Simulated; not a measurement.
# The stack of 2H-VTe2 under 1T-HfS2, upper layer turned by 180° between two gates, part 4 of 4

How does the stack of 2H-VTe2 under 1T-HfS2, upper layer turned by 180° take up charge from its gate?

Plane-wave DFT, PBEsol-D3(BJ), built-in PAW (the session's first sound run).

So far. Step 9 (Gated layer, added electrons -6×10¹³ per cm²): Against the uncharged case this takes -2.16 V.

### Step 12. A changed input: hamiltonian.xc = "r2scan" and basis.ecutwfc = "500 eV"

Level of this step: plane-wave DFT, PBEsol-D3(BJ), built-in PAW, but for the change named below.

Another changed input: it repeats the earlier run at 0.5 × 10¹³ added electrons per cm² with hamiltonian.xc from pbesol to r2scan and basis.ecutwfc to 500 eV.

Input file input.yaml:

```yaml
crystal:
  lattice:
    - [3.5109049601, 0.0, 0.0]
    - [-1.7554524801, 3.0405328857, 0.0]
    - [0.0, 0.0, 49.3960485744]
  atoms:
    - { symbol: Te, position: [0.3333333333, 0.6666666667, 0.4048906861], spin: -0.04 }
    - { symbol: V, position: [0.0, 0.0, 0.4403279918], spin: 0.81 }
    - { symbol: Te, position: [0.3333333333, 0.6666666667, 0.4752764309], spin: -0.03 }
    - { symbol: S, position: [0.6666666667, 0.3333333333, 0.5350490261] }
    - { symbol: Hf, position: [0.3333333333, 0.6666666667, 0.5652570571] }
    - { symbol: S, position: [0.0, 0.0, 0.5951093139] }
  periodic: [true, true, false]
  symmetry: { detect: true }
magnetization:
  spin_polarized: true
total_charge: -0.005338
kpoints:
  mp_grid: { grid: [36, 36, 1] }
  band_path:
    path: [[0, 0, 0], [0.5, 0, 0], [0.33333333, 0.33333333, 0], [0, 0, 0]]
    npoints: 16
hamiltonian:
  xc: r2scan
  dispersion: d3bj
scf:
  occupations: { method: fermi_dirac, width: 0.05 }
  convergence: { dr2_threshold: 1.0e-10 }
output:
  forces: true
  eigenvalues: true
  write_potential: true
  write_density: true
  volumetric_format: npy
external_charges:
  - { charge: 0, barrier: 10, axis: 3, height: 32.896, sigma: 0.25 }
  - { charge: 0.002669, axis: 3, height: 34.396, sigma: 0.5 }
  - { charge: 0, barrier: 10, axis: 3, height: 16.5, sigma: 0.25 }
  - { charge: 0.002669, axis: 3, height: 15.0, sigma: 0.5 }
basis:
  ecutwfc: "500 eV"
```

The run is started by

```sh
dft run input.yaml --threads 4 --pin off --max-ram 12288MiB --backend cpu --events-out ev --progress --plain --runs-dir out
```

Numbers of over 12 decimals in the logs are rounded to 6 here.

Output:

```text
Warning: the engine holds no damping parameters fitted to this dispersion correction and functional, so the run takes those fitted to r2scan beside the three-body term, which d3bj leaves out (hamiltonian.dispersion, under Limitations)
[...]
Crystal: 6 atoms, lattice volume = 527.304 Å³
Basis set: ecut = 500 eV, 13345 PW (Γ), exchange–correlation on 108×108×1500 points (64 copies of the dense FFT grid, shifted against one another)
Bands: 51, of which v1, the nominal top of the filled ones, is band 42 counted from 1 (41 counted from 0)
Symmetry: 6 space group operations
[...]
k-points: 127 of 1296 (time reversal used)
[...]
Starting moments: Σ|m| = 0.88 μB on 3 of 6 sites
[...]
SCF iter   1: F=—  HF=-34458.542251 eV  |F-HF|=—  |Δ(HF+E_count)|=         —  Δρ=1.09e-2 (↑1.08e-2 ↓1.09e-2)  dr2=3.68e0  dr2_τ=4.76e-2  dr2_m=7.15e-3  M=0.757 μB ∫|m|=0.909 μB  β_m=1.00  ethr=3.10e-3  ⟨swp⟩=17.9  Hψ=95200  notcnv=0  defer=95
[...]
SCF iter  20: F=-34458.701178 eV  HF=-34458.701178 eV  |F-HF|=2.40e-10  |Δ(HF+E_count)|=  6.91e-10  Δρ=4.49e-8 (↑4.49e-8 ↓2.92e-8)  dr2=4.47e-12  dr2_τ=2.36e-13  dr2_m=4.87e-12  M=1.014 μB ∫|m|=1.666 μB  ethr=1.00e-12  ⟨swp⟩=8.4  Hψ=65493  notcnv=0
SCF 1 converged in 20 iterations: F = -34458.701178 eV  dr2 = 4.47e-12
[...]
this state was not tested for a lower state beside it, because the mixer in use, unlike msr1, does not test its closes by its own steps (another_mixer; see scf.mixing.algorithm and scf.lower_state_search)
[...]
SCF converged after 20 iterations
Magnetization: 1.0143 μB (42.0098 up, 40.9955 down)
Absolute magnetization: 1.6709 μB (∫|ρ↑−ρ↓|, with the PAW one-centre terms)
[...]
Per-site moments (μB) at R_I (Å): [(-0.100675, 1.104772), (1.134014, 1.098287), (-0.091637, 1.098287), (-0.00122726, 1.038268), (0.000944416, 1.033987), (1.6038668561502086e-5, 1.033987)]
Free energy (F): -34458.701178 eV
[...]
Internal energy: -34458.695292 eV  (E = F + TS)
E sigma→0 (E₀):  -34458.698235 eV
Entropy (-TS):   -0.005886 eV (-0.981 meV/atom)
Fermi energy:    -5.007940 eV
[...]
--- Forces (eV/Å), atoms and charges each counted from 1 ---
  atom   1  Te    -0.00000000    -0.00000000    -0.19934112
  atom   2  V      0.00000000     0.00000000    -0.11982358
  atom   3  Te     0.00000000    -0.00000000     0.01369918
  atom   4  S      0.00000000    -0.00000000     0.16791653
  atom   5  Hf    -0.00000000     0.00000000    -0.00473374
  atom   6  S     -0.00000000     0.00000000     0.15288213
  external charge   1     0.00000000     0.00000000     0.00311224
  external charge   2     0.00000000     0.00000000    -0.00006034
  external charge   3     0.00000000     0.00000000    -0.01371530
  external charge   4     0.00000000     0.00000000     0.00006022
  max |Σ_I F_I| component, the external charges' with the atoms': 3.78e-6 eV/Å
--- Band table (eV; the first three rows and the last of 254) ---
  k-point 0 ↑: bands = [... 38 lower, -6.1551, -5.6088, -5.6088, -5.2380, -3.8055, -3.8055, -3.1311, -1.7111, ... 5 higher]
  k-point 1 ↑: bands = [... 38 lower, -6.1609, -5.6204, -5.6049, -5.2384, -3.7956, -3.7709, -3.1160, -1.7810, ... 5 higher]
  k-point 2 ↑: bands = [... 38 lower, -6.1941, -5.6543, -5.5966, -5.2410, -3.7828, -3.6734, -3.0674, -1.9766, ... 5 higher]
  k-point 126 ↓: bands = [... 38 lower, -8.2690, -7.6684, -6.0387, -3.7235, -2.8093, -2.7797, -2.6479, -2.2664, ... 5 higher]
```

Elapsed: 18 min, on 4 threads of Arm Neoverse V1, shared host; peak memory 6 GiB; 72 min of CPU time.

This step gave:

```
energy at zero smearing                                                             : -34458.6982 eV
total moment                                                                        : 1.014 μB
site moments                                                                        : -0.1007, 1.134, -0.09164, -0.001227, 9.44e-4, 1.60e-5 μB
potential beyond the upper barrier and gate, less the barrier, from the Fermi level : 5.072 eV
```

Deep bands are left out, so band numbers here count from the lowest band kept and differ from the log's. The electronic bands at the labelled points (eV, zero at the Fermi level; # counts the bands kept):

| point | up #11 | up #12 | up #13 | up #14 | down #11 | down #12 | down #13 | down #14 |
| --- | --- | --- | --- | --- | --- | --- | --- | --- |
| Γ | -0.60 | -0.60 | -0.23 | 1.20 | 0.01 | 0.01 | 1.20 | 1.20 |
| halfway | -1.03 | -0.96 | -0.65 | 0.58 | -0.87 | -0.38 | 0.61 | 0.82 |
| M | -1.23 | -0.82 | -0.43 | 0.00 | -1.05 | -0.40 | 0.01 | 0.41 |
| halfway | -2.25 | -1.23 | -0.27 | 0.66 | -2.16 | -1.03 | 0.94 | 1.07 |
| K | -2.80 | -1.28 | -0.10 | 0.47 | -2.66 | -1.03 | 1.28 | 2.20 |
| halfway | -1.46 | -0.73 | -0.55 | 1.05 | -1.07 | -0.67 | 0.90 | 1.43 |
| Γ | -0.60 | -0.60 | -0.23 | 1.20 | 0.01 | 0.01 | 1.20 | 1.20 |

Site moment by atom:

| atom | site moment (μB) |
| --- | --- |
| Te1 | -0.10 |
| V2 | 1.13 |
| Te3 | -0.09 |
| S4 | 0.00 |
| Hf5 | 0.00 |
| S6 | 0.00 |

Force by atom:

| atom | x (eV/Å) | y (eV/Å) | z (eV/Å) | size |
| --- | --- | --- | --- | --- |
| Te1 | 0.000 | 0.000 | -0.199 | 0.199 |
| V2 | 0.000 | 0.000 | -0.120 | 0.120 |
| Te3 | 0.000 | 0.000 | 0.014 | 0.014 |
| S4 | 0.000 | 0.000 | 0.168 | 0.168 |
| Hf5 | 0.000 | 0.000 | -0.005 | 0.005 |
| S6 | 0.000 | 0.000 | 0.153 | 0.153 |

| quantity | this run | earlier run | difference |
| --- | --- | --- | --- |
| total moment (μB) | 1.014 | 0.9252 | 0.089 |
| potential beyond the upper barrier and gate, less the barrier, from the Fermi level (eV) | 5.072 | 5.131 | -0.059 |

What moves beyond 0.01 in its unit (for the dipole 0.5 % and 5e-5 e·Å): potential beyond the upper barrier and gate, less the barrier, from the Fermi level (-0.0587 eV) and total moment (+0.0891 μB).

### Step 13. Summary of results

| Property | Result |
| --- | --- |
| gap with uncharged gates | none |
| gate voltage at 6×10¹³ holes per cm² | -2.16 V |
| gate voltage at 6×10¹³ electrons per cm² | +2.12 V |
| total capacitance near 4×10¹³ holes per cm² | 4.44 µF/cm² |

**Reading.** Putting 6×10¹³ holes per cm² on the layer takes -2.16 V on the gates; how far the Fermi level moves against the bands is taken for single layers without spin and with an even electron count alone. Plates 5 Å apart on both sides would give 3.54 µF/cm² in vacuum; the computed total runs from 4.4 to 4.55 µF/cm². A value over that of the plates means that the screening charge has its centre outside the outer atoms; a low density of states works the other way. The moment changes from 0.91 to 0.93 μB over the range of doping. Few carriers sample few k-points, so the slopes at the lowest densities depend on the mesh and on the temperature. The gates are charged sheets behind model barriers, not atoms. The magnetic order is the one reached from the typed start; other orders were not compared. Spin-orbit coupling is left out, which matters for the bands of elements this heavy. With this functional, D3(BJ) tends to leave the relaxed cell short of measured lattice constants, by some per cent.

[Logs are printed without paths, hosts, clocks, repeated set-up lines and the standing remarks that a program may print on its own settings, such as how far it seeks lower states.]

[Hosts, paths, dates, database ids (printed as entryN), source tags and the programs' standing remarks are cut or masked in the printed files.]

[Maps of the electrostatic potential energy from the program leave out the sawtooth potential of an applied field or a dipole correction, so their vacuum need not be flat; planar profiles and work functions include it.]
